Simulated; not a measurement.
# Zn/BeO/Ru: conductance against the thickness of the layer, part 5 of 6

Aim: the conductance of Zn/BeO/Ru junctions as the barrier thickens. The lower electrode is Zn hcp(0001), the upper one Ru hcp(0001); the barrier is BeO wurtzite(0001) (whole bilayers). In the first transport cell, after relaxation, the nearest pair of electrode and barrier is Zn–O at 2.13 Å, along the normal, at the lower face and Ru–Be at 2.68 Å, along the normal, at the upper one. All share a net of side 2.685 Å, which strains the lower electrode by +0.9 %, the upper one by -1.3 % and the barrier by -0.9 %, against typed lattice constants near PBE's. The first steps treat the bulk electrodes alone.

PBE DFT, plane waves, PAW files (the session's first sound run).

So far, transmission at the Fermi level (a spin, zone mean): step 5 (transmission over a wide range of energy) 2.4e-4; step 6 (conductance, atomic planes in the barrier 4, gap between the electrodes 7.51 Å) 0.0160; step 7 (conductance on a fine mesh, 30 atoms) 2.0e-4. Also channels of the lower lead: step 5 0.701; step 7 0.661.

## Step 8: Conductance, atomic planes in the barrier 12, gap between the electrodes 16.37 Å

Level of this step: PBE DFT, plane waves, PAW files; ballistic transmission by layer matching between semi-infinite leads.

System of this step: Zn/BeO/Ru. The cell holds 34 atoms: 11 Zn, 6 O, 6 Be and 11 Ru. Cell: a = 2.685 Å, b = 2.685 Å, c = 76.926 Å, α = 90.0°, β = 90.0°, γ = 120.0°. Regions: left electrode, 11 atoms (11 Zn); barrier, 12 atoms (6 O and 6 Be); right electrode, 11 atoms (11 Ru). Vacuum lies along c.

Barrier layers are added or taken out in the middle, and the relaxed faces stay.

Contents of input.yaml:

```yaml
crystal:
  lattice:
    - [2.685, 0.0, 0.0]
    - [-1.3425, 2.3252782092, 0.0]
    - [0.0, 0.0, 76.9260803423]
  atoms:
    - { symbol: Zn, position: [0.33333333, 0.66666667, 0.0909964471] }
    - { symbol: Zn, position: [0.0, 0.0, 0.1234510272] }
    - { symbol: Zn, position: [0.33333333, 0.66666667, 0.1559056073] }
    - { symbol: Zn, position: [0.0, 0.0, 0.1883601874] }
    - { symbol: Zn, position: [0.33333333, 0.66666667, 0.2208147675] }
    - { symbol: Zn, position: [0.0, 0.0, 0.2532693476] }
    - { symbol: Zn, position: [0.33333333, 0.66666667, 0.2857239277] }
    - { symbol: Zn, position: [0.0, 0.0, 0.3181785079] }
    - { symbol: Zn, position: [0.33333333, 0.66666667, 0.350633088] }
    - { symbol: Zn, position: [0.0, 0.0, 0.3830876681] }
    - { symbol: Zn, position: [0.33333333, 0.66666667, 0.4153778691] }
    - { symbol: O, position: [0.33333333, 0.66666667, 0.443103409] }
    - { symbol: Be, position: [0.66666667, 0.33333333, 0.4493375354] }
    - { symbol: O, position: [0.66666667, 0.33333333, 0.4717370296] }
    - { symbol: Be, position: [0.33333333, 0.66666667, 0.4781559361] }
    - { symbol: O, position: [0.33333333, 0.66666667, 0.5004888413] }
    - { symbol: Be, position: [0.66666667, 0.33333333, 0.5069220897] }
    - { symbol: O, position: [0.66666667, 0.33333333, 0.5293423424] }
    - { symbol: Be, position: [0.33333333, 0.66666667, 0.5357612489] }
    - { symbol: O, position: [0.33333333, 0.66666667, 0.5580941541] }
    - { symbol: Be, position: [0.66666667, 0.33333333, 0.5645274024] }
    - { symbol: O, position: [0.66666667, 0.33333333, 0.5869476551] }
    - { symbol: Be, position: [0.33333333, 0.66666667, 0.5933228268] }
    - { symbol: Ru, position: [0.33333333, 0.66666667, 0.6282162129] }
    - { symbol: Ru, position: [0.0, 0.0, 0.6558162462] }
    - { symbol: Ru, position: [0.33333333, 0.66666667, 0.6839481691] }
    - { symbol: Ru, position: [0.0, 0.0, 0.7120800921] }
    - { symbol: Ru, position: [0.33333333, 0.66666667, 0.7402120151] }
    - { symbol: Ru, position: [0.0, 0.0, 0.768343938] }
    - { symbol: Ru, position: [0.33333333, 0.66666667, 0.796475861] }
    - { symbol: Ru, position: [0.0, 0.0, 0.824607784] }
    - { symbol: Ru, position: [0.33333333, 0.66666667, 0.852739707] }
    - { symbol: Ru, position: [0.0, 0.0, 0.8808716299] }
    - { symbol: Ru, position: [0.33333333, 0.66666667, 0.9090035529] }
kpoints:
  mp_grid: { grid: [12, 12, 1] }
scf:
  occupations: { method: fermi_dirac, width: 0.1 }
  max_iter: 150
hamiltonian:
  xc: pbe
output:
  transmission:
    kmesh: [36, 36]
    e_range: [-0.26, 0.27]
    de: 0.0375
    leads: [[4, 6], [28, 30]]
```

Command:

```console
$ dft run input.yaml --threads 4 --pin off --max-ram 10240MiB --backend cpu --events-out ev --progress --plain --runs-dir out
```

Numbers of over 12 decimals in the logs are rounded to 6 here.

The log of the run:

```text
[...]
Crystal: 34 atoms, lattice volume = 480.278 Å³
Basis set: ecut = 420 eV, 9551 PW (Γ)
Bands: 214, of which v1, the nominal top of the filled ones, is band 178 counted from 1 (177 counted from 0)
Symmetry: 6 space group operations
[...]
k-points: 19 of 144 (time reversal used)
[...]
channels       : 6.612654e-1 a spin
[...]
slowest decay  : 0.0085 /Å at (0.2500, 0.1111)
[...]
filled         : 12.0 meV over the level at which it is neutral
    channels       : 1.334877e0 a spin
[...]
slowest decay  : 0.0562 /Å at (0.2778, 0.1944)
  junction   : crystal 0 to crystal 1, 18.93 to 56.56 Å
    transmission   : 3.908525e-6 a spin
[...]
resistance     : 1.7195e2 Ω µm² beyond half of each lead's own
[key lines of the parts left out:]
SCF converged after 12 iterations
Free energy (F): -105151.019341 eV
Fermi energy:    11.946392 eV
```

It took 3.4 min on 4 threads of Arm Neoverse V2, shared host; peak memory 3 GiB; 12 min of CPU time.

One spin. Table of transmission, zone mean by energy, zero at the Fermi level:

| energy (eV) | transmission, zone mean |
| --- | --- |
| -0.260 | 7.7e-6 |
| -0.223 | 7.0e-6 |
| -0.185 | 6.6e-6 |
| -0.147 | 6.3e-6 |
| -0.110 | 6.1e-6 |
| -0.072 | 5.8e-6 |
| -0.035 | 5.7e-6 |
| 0.003 | 3.9e-6 |
| 0.040 | 3.9e-6 |
| 0.077 | 3.5e-6 |
| 0.115 | 3.2e-6 |
| 0.152 | 2.0e-6 |
| 0.190 | 1.9e-6 |
| 0.228 | 1.7e-6 |
| 0.265 | 1.6e-6 |

G = 5.8e9 S/m² (1/G = 172 Ω µm²), 0.020 times the step before of this kind. The largest error estimate is 38 %, from the mesh across the current. In the worse lead the potential repeats within 31 meV, which the program flags as too much for a lead, so G carries that doubt.

## Step 9: The series together

Times are for 4 threads of Arm Neoverse V2, shared host. The runs compared:

| no. | gap between the electrodes (Å) | junction conductance (S/m²) | resistance-area product beyond the leads (Ω um²) | time | memory (GiB) |
| --- | --- | --- | --- | --- | --- |
| 1 | 7.51 | 2.31e13 | 0.04234 | 2.6 min | 2.6 |
| 2 | 11.94 | 2.90e11 | 3.444 | 3.7 min | 2.8 |
| 3 | 16.37 | 5.82e9 | 171.9 | 3.4 min | 3.0 |

The runs together. The transmission, zone mean by energy, zero at the Fermi level:

```csv
energy (eV),7.51,11.94,16.37
-0.260,0.0210,3.5e-4,7.7e-6
-0.223,0.0197,3.2e-4,7.0e-6
-0.185,0.0194,3.4e-4,6.6e-6
-0.147,0.0264,2.9e-4,6.3e-6
-0.110,0.0220,2.9e-4,6.1e-6
-0.072,0.0185,2.7e-4,5.8e-6
-0.035,0.0193,2.7e-4,5.7e-6
0.003,0.0160,2.0e-4,3.9e-6
0.040,0.0190,2.0e-4,3.9e-6
0.077,0.0234,1.9e-4,3.5e-6
0.115,0.0174,1.8e-4,3.2e-6
0.152,0.0127,1.2e-4,2.0e-6
0.190,0.0126,1.2e-4,1.9e-6
0.228,0.0104,1.0e-4,1.7e-6
0.265,0.00885,9.5e-5,1.6e-6
```

## Step 10: Fit against thickness

This step: Fit of the logarithm of the conductance against the barrier's thickness, from PBE DFT, plane waves, PAW files.

No new run: the logarithm is fitted against the thickness.

This step gave:

| Quantity | Value |
| --- | --- |
| decay constant of the conductance | 0.94 Å⁻¹ |
| r.m.s. misfit of ln G | 0.11 |

From the end points alone, β = ln(2.31e+13 / 5.82e+09) / 8.86 Å = 8.29 / 8.86 Å = 0.94 Å⁻¹.

## Step 11: The same cell, other settings, 30 atoms

This step: PBE DFT, plane waves, PAW files; ballistic transmission by layer matching between semi-infinite leads; changed: output.transmission.e_range = [0, 2], output.transmission.de = 0.05.

System of this step: Zn/BeO/Ru. The cell holds 30 atoms: 11 Zn, 4 O, 4 Be and 11 Ru. Its edges and angles: a = 2.685 Å, b = 2.685 Å, c = 72.495 Å, α = 90.0°, β = 90.0°, γ = 120.0°. Regions: left electrode, 11 atoms (11 Zn); barrier, 8 atoms (4 O and 4 Be); right electrode, 11 atoms (11 Ru). Vacuum lies along c.

This run repeats an earlier one, its twin (the spectrum run, 8 atomic planes between the electrodes), with two settings changed (output.transmission.e_range, output.transmission.de; files written aside). It is meant to test what the energy window and step decide. Where the input is shown as a difference, that is against the step before, not the twin.

Contents of input.yaml:

```yaml
crystal:
  lattice:
    - [2.685, 0.0, 0.0]
    - [-1.3425, 2.3252782092, 0.0]
    - [0.0, 0.0, 72.4947294225]
  atoms:
    - { symbol: Zn, position: [0.33333333, 0.66666667, 0.0965587437] }
    - { symbol: Zn, position: [0.0, 0.0, 0.1309971596] }
    - { symbol: Zn, position: [0.33333333, 0.66666667, 0.1654355754] }
    - { symbol: Zn, position: [0.0, 0.0, 0.1998739912] }
    - { symbol: Zn, position: [0.33333333, 0.66666667, 0.234312407] }
    - { symbol: Zn, position: [0.0, 0.0, 0.2687508229] }
    - { symbol: Zn, position: [0.33333333, 0.66666667, 0.3031892387] }
    - { symbol: Zn, position: [0.0, 0.0, 0.3376276545] }
    - { symbol: Zn, position: [0.33333333, 0.66666667, 0.3720660703] }
    - { symbol: Zn, position: [0.0, 0.0, 0.4065044861] }
    - { symbol: Zn, position: [0.33333333, 0.66666667, 0.4407684749] }
    - { symbol: O, position: [0.33333333, 0.66666667, 0.4701887808] }
    - { symbol: Be, position: [0.66666667, 0.33333333, 0.4768039776] }
    - { symbol: O, position: [0.66666667, 0.33333333, 0.5005726751] }
    - { symbol: Be, position: [0.33333333, 0.66666667, 0.5073839471] }
    - { symbol: O, position: [0.33333333, 0.66666667, 0.5310819852] }
    - { symbol: Be, position: [0.66666667, 0.33333333, 0.5379084756] }
    - { symbol: O, position: [0.66666667, 0.33333333, 0.5616992005] }
    - { symbol: Be, position: [0.33333333, 0.66666667, 0.5684640643] }
    - { symbol: Ru, position: [0.33333333, 0.66666667, 0.6054903618] }
    - { symbol: Ru, position: [0.0, 0.0, 0.6347774892] }
    - { symbol: Ru, position: [0.33333333, 0.66666667, 0.6646290189] }
    - { symbol: Ru, position: [0.0, 0.0, 0.6944805485] }
    - { symbol: Ru, position: [0.33333333, 0.66666667, 0.7243320782] }
    - { symbol: Ru, position: [0.0, 0.0, 0.7541836079] }
    - { symbol: Ru, position: [0.33333333, 0.66666667, 0.7840351376] }
    - { symbol: Ru, position: [0.0, 0.0, 0.8138866672] }
    - { symbol: Ru, position: [0.33333333, 0.66666667, 0.8437381969] }
    - { symbol: Ru, position: [0.0, 0.0, 0.8735897266] }
    - { symbol: Ru, position: [0.33333333, 0.66666667, 0.9034412563] }
kpoints:
  mp_grid: { grid: [12, 12, 1] }
scf:
  occupations: { method: fermi_dirac, width: 0.1 }
  max_iter: 150
hamiltonian:
  xc: pbe
output:
  transmission:
    kmesh: [18, 18]
    e_range: [0, 2]
    de: 0.05
    leads: [[4, 6], [24, 26]]
  dos: { projected: true, e_range: [-6, 5], de: 0.05 }
  write_potential: true
  write_density: true
  volumetric_format: npy
```

The log of the run:

```text
[...]
Crystal: 30 atoms, lattice volume = 452.612 Å³
Basis set: ecut = 420 eV, 8985 PW (Γ)
Bands: 204, of which v1, the nominal top of the filled ones, is band 170 counted from 1 (169 counted from 0)
Symmetry: 6 space group operations
[...]
k-points: 19 of 144 (time reversal used)
[...]
SCF iter   1: F=—  HF=-103827.277793 eV  |F-HF|=—  |Δ(HF+E_count)|=         —  Δρ=3.06e-2  dr2=1.49e3  ethr=1.77e-3  ⟨swp⟩=9.1  Hψ=18880  notcnv=0  defer=48
[...]
SCF iter  11: F=-103824.651992 eV  HF=-103824.651992 eV  |F-HF|=7.82e-8  |Δ(HF+E_count)|=   4.56e-8  Δρ=2.49e-6  dr2=7.94e-8  ethr=2.94e-11  ⟨swp⟩=12.9  Hψ=19582  notcnv=0
SCF 1 converged in 11 iterations: F = -103824.651992 eV  dr2 = 7.94e-8
[...]
transmission: 234 of 2331 steps passed
transmission: 467 of 2331 steps passed
[...]
transmission: 2331 of 2331 steps passed
[...]
SCF converged after 11 iterations
Free energy (F): -103824.651992 eV
[...]
Internal energy: -103824.218601 eV  (E = F + TS)
E sigma→0 (E₀):  -103824.435296 eV
Entropy (-TS):   -0.433391 eV (-14.446 meV/atom)
Fermi energy:    12.143214 eV
[...]
--- Band table (eV; the first three rows and the last of 19) ---
  k-point 0: bands = [... 166 lower, 10.2068, 10.5598, 10.9014, 10.9710, 10.9710, 11.2352, 11.2352, 11.3483, ... 30 higher]
  k-point 1: bands = [... 166 lower, 10.3899, 10.4854, 10.7255, 10.8464, 10.9031, 11.0685, 11.1166, 11.1414, ... 30 higher]
  k-point 2: bands = [... 166 lower, 10.5132, 10.6183, 10.6201, 10.6370, 10.8367, 10.9032, 10.9653, 11.1296, ... 30 higher]
  k-point 18: bands = [... 166 lower, 12.6724, 12.7180, 12.7339, 12.7419, 12.8542, 12.9065, 13.0752, 13.1039, ... 30 higher]
--- Transmission ---
  basis      : 55 plane waves across, 63 finite elements along
  points     : 37, standing for a mesh of 18 x 18
[...]
channels       : 7.006173e-1 a spin
[...]
slowest decay  : 0.0497 /Å at (0.3333, 0.0000)
[...]
channels       : 1.376543e0 a spin
[...]
slowest decay  : 0.0632 /Å at (0.2778, 0.0556)
  junction   : crystal 0 to crystal 1, 18.93 to 52.13 Å
    transmission   : 2.422122e-4 a spin
[...]
```

It took 2.8 min on 4 threads; peak memory 3.3 GiB.

This step gave:

```
free energy                                         : -103824.6520 eV
Fermi energy                                        : 12.14 eV
transmission at the Fermi level (a spin, zone mean) : 2.42e-4
channels of the lower lead                          : 0.7006
channels of the upper lead                          : 1.377
potential step in the lower lead                    : 31.1 meV
potential step in the upper lead                    : 5.2 meV
```

One spin. The transmission, zone mean by energy, zero at the Fermi level:

```csv
energy (eV),"transmission, zone mean"
0.000,2.4e-4
0.100,1.1e-4
0.200,8.9e-5
0.300,7.3e-5
0.400,6.8e-5
0.500,6.8e-5
0.550,6.6e-5
0.650,5.9e-5
0.750,6.9e-5
0.850,7.3e-5
0.950,5.3e-5
1.050,5.3e-5
1.100,6.3e-5
1.150,4.9e-5
1.250,5.7e-5
1.350,6.1e-5
1.450,7.5e-5
1.500,7.9e-5
1.600,8.7e-5
1.700,8.2e-5
1.800,8.0e-5
1.900,7.9e-5
2.000,8.1e-5
```

One spin. The open channels, zone mean by energy, zero at the Fermi level:

```
energy (eV)  lower lead  upper lead
      0.000       0.701        1.38
      0.100       0.762        1.36
      0.200       0.725        1.32
      0.300       0.744        1.41
      0.400       0.781        1.40
      0.500       0.818        1.36
      0.550       0.855        1.43
      0.650       0.855        1.54
      0.750       0.966        1.77
      0.850       0.954        1.78
      0.950       0.972        1.80
      1.050       0.954        2.02
      1.150        1.03        1.87
      1.250        1.06        2.08
      1.350        1.18        2.03
      1.450        1.19        1.97
      1.500        1.21        1.86
      1.600        1.31        1.56
      1.700        1.23        1.46
      1.800        1.16        1.22
      1.900        1.13       0.787
      2.000        1.19       0.556
```

Transmission over k1 and k2. At 0.0000 eV from the Fermi level; zeros and values more than six decades under the largest are shown at that floor.

log10 of the mean of each cell; the least values stand at a floor. Values, 12 rows by 16 columns:
```
-8.0 -8.0 -4.8 -4.6 -8.0 -8.0 -4.4 -5.3 -8.0 -8.0 -8.0 -5.1 -3.5 -3.7 -5.4 -8.0
-4.3 -4.4 -8.0 -8.0 -6.2 -6.4 -6.1 -6.9 -8.0 -5.0 -4.3 -4.5 -5.0 -5.5 -5.5 -4.8
-5.5 -8.0 -6.7 -4.9 -4.8 -4.8 -4.6 -4.6 -4.7 -5.5 -6.4 -5.9 -3.5 -3.7 -5.2 -3.3
-4.4 -8.0 -6.7 -5.5 -4.7 -3.9 -3.6 -3.5 -3.8 -4.6 -5.8 -7.3 -6.1 -4.4 -4.9 -5.1
-5.3 -4.4 -6.4 -5.5 -4.4 -3.5 -3.2 -2.6 -2.6 -3.3 -3.9 -4.9 -5.6 -4.5 -5.0 -8.0
-5.0 -8.0 -8.0 -4.9 -4.7 -3.7 -3.2 -2.2 -2.0 -2.4 -3.3 -4.0 -4.8 -5.1 -8.0 -8.0
-8.0 -8.0 -5.1 -4.9 -5.3 -4.6 -3.6 -3.2 -2.3 -2.4 -3.2 -3.6 -4.5 -5.4 -6.9 -4.7
-4.4 -8.0 -4.6 -4.4 -6.5 -6.1 -4.7 -3.8 -3.4 -3.3 -3.4 -3.7 -4.6 -5.9 -6.9 -4.7
-4.4 -3.6 -5.1 -3.8 -3.9 -6.4 -6.1 -5.1 -4.8 -4.4 -4.4 -4.7 -4.9 -5.1 -6.6 -8.0
-4.1 -3.6 -5.4 -3.9 -3.8 -4.4 -4.3 -5.3 -5.0 -5.4 -5.8 -5.5 -5.1 -5.4 -8.0 -4.4
-8.0 -8.0 -5.4 -3.9 -3.9 -5.5 -8.0 -8.0 -8.0 -5.3 -4.8 -8.0 -8.0 -4.8 -5.3 -8.0
-5.0 -8.0 -4.7 -3.8 -3.9 -4.5 -5.0 -8.0 -5.0 -5.3 -4.5 -4.6 -5.6 -4.3 -4.8 -8.0
```
Columns: k1 (b1) from -0.5 to 0.444; rows upwards: k2 (b2) from -0.5 to 0.444.

Open channels of the lower lead over k1 and k2. At 0.0000 eV from the Fermi level.

Values, 12 rows by 16 columns, each cell a mean:
```
0.00 0.00 0.22 0.67 0.67 0.67 0.67 0.07 0.00 0.00 0.00 0.30 1.04 1.33 0.30 0.00
0.67 0.52 0.00 0.30 0.67 0.67 0.67 0.67 0.00 0.15 0.67 0.67 1.41 2.00 1.48 0.74
1.00 0.78 0.33 1.00 1.00 1.00 1.00 1.00 1.00 0.85 0.44 0.81 1.00 1.44 1.41 1.04
1.00 0.78 0.33 1.00 1.00 1.00 1.00 1.00 1.00 1.00 0.89 0.52 0.70 1.00 0.22 0.30
0.07 0.52 0.33 1.00 1.00 1.00 1.00 1.00 1.00 1.00 1.00 1.00 0.63 0.56 0.15 0.00
1.19 0.00 0.11 0.63 1.00 1.00 1.00 1.00 1.00 1.00 1.00 1.00 1.00 0.33 0.00 0.00
0.00 0.00 0.11 0.48 0.85 1.00 1.00 1.00 1.00 1.00 1.00 1.00 1.00 1.00 0.22 0.30
0.59 0.00 0.33 0.85 0.48 0.78 1.00 1.00 1.00 1.00 1.00 1.00 1.00 1.00 0.22 0.89
1.00 0.93 0.89 1.19 1.00 0.56 0.59 0.96 1.00 1.00 1.00 1.00 1.00 1.00 0.22 0.89
1.00 1.22 2.00 1.85 1.30 1.00 0.74 0.37 0.41 1.00 1.00 1.00 1.00 0.56 0.07 0.89
0.00 0.00 0.56 1.67 0.93 0.11 0.00 0.00 0.00 0.07 0.33 0.33 0.33 0.33 0.07 0.00
1.19 0.00 0.33 1.00 1.00 0.78 0.15 0.00 1.19 0.07 0.56 1.00 1.00 1.00 0.22 0.00
```
Columns: k1 (b1) from -0.5 to 0.444; rows upwards: k2 (b2) from -0.5 to 0.444.

Open channels of the upper lead over k1 and k2. At 0.0000 eV from the Fermi level.

Values, 12 rows by 16 columns, each cell a mean:
```
2.41 3.00 2.33 0.56 0.00 0.00 0.52 2.15 3.00 2.56 1.00 1.00 1.00 1.00 1.00 1.00
1.07 1.67 1.44 0.56 0.37 0.67 0.67 0.37 1.67 1.52 1.00 1.00 1.00 1.00 1.00 1.00
0.89 0.00 0.11 1.07 2.00 2.00 2.00 2.00 1.85 0.59 0.22 0.30 0.85 1.00 1.00 1.00
0.89 0.00 0.33 1.44 2.00 2.00 2.00 2.00 2.00 1.93 1.33 0.37 0.19 0.78 1.00 1.00
1.67 1.37 0.44 1.26 2.00 2.00 2.00 2.30 2.30 2.00 2.00 1.70 0.59 0.67 1.52 1.67
3.00 2.85 1.78 1.26 2.00 2.00 2.00 2.89 2.96 2.52 2.00 2.00 1.63 1.11 2.56 3.00
2.33 2.33 1.89 0.56 0.93 1.89 2.00 2.00 2.67 2.52 2.00 2.00 2.00 0.89 0.59 2.15
1.00 1.00 1.00 0.56 0.19 1.00 1.85 2.00 2.00 2.00 2.00 2.00 2.00 1.33 0.22 0.30
1.00 1.00 1.00 1.00 0.63 0.11 0.52 1.26 2.00 2.00 2.00 2.00 2.00 1.11 0.15 0.00
1.00 1.00 1.00 1.00 1.00 0.78 0.67 0.67 1.26 0.81 1.33 1.33 0.96 0.67 0.67 0.67
1.59 1.00 1.00 1.00 1.00 1.00 1.00 2.78 2.85 1.37 0.22 0.00 0.00 0.67 2.56 3.00
2.93 2.04 1.00 1.00 1.00 1.00 1.00 2.78 3.00 2.56 0.89 0.67 0.67 0.89 1.52 2.85
```
Columns: k1 (b1) from -0.5 to 0.444; rows upwards: k2 (b2) from -0.5 to 0.444.

Projected DOS an atom over height of the atomic layer and energy from the Fermi level. Layers: Zn Zn Zn Zn Zn Zn Zn Zn Zn Zn Zn O Be O Be O Be O Be Ru Ru Ru Ru Ru Ru Ru Ru Ru Ru Ru; projections on atoms miss part of the total, and the computed bands can run out at the top of the range; a column is the mean of 2 neighbouring layers, the last of those left over.

Ten even steps from '0' (0.00 states/eV) to '9' (1.85 states/eV), each cell a mean:
```
000000000000000
000000000011111
000000000011111
000000000010001
000000000011111
000000000111212
000000000266664
000000000388898
000000000365566
000000000344447
000000000344446
000000000354546
000000000466666
000000000588889
011101000588889
100002000378887
111115300255555
111114320376777
111103542267766
100013243366667
111112233287776
111112224177774
```
Columns: height of the atomic layer (Å) from 8.25 to 64.4 (not evenly spaced); rows upwards: energy from the Fermi level (eV) from -6 to 5.

The transmission at the Fermi level, both spins, is 4.8e-4 against 4.8e-4 in the twin: no change within 1 %.

[end of part 5 of 6]

[Logs are printed without paths, hosts, clocks, repeated set-up lines and the standing remarks that a program may print on its own settings, such as how far it seeks lower states.]

[Hosts, paths, dates, database ids (printed as entryN), source tags and the programs' standing remarks are cut or masked in the printed files.]
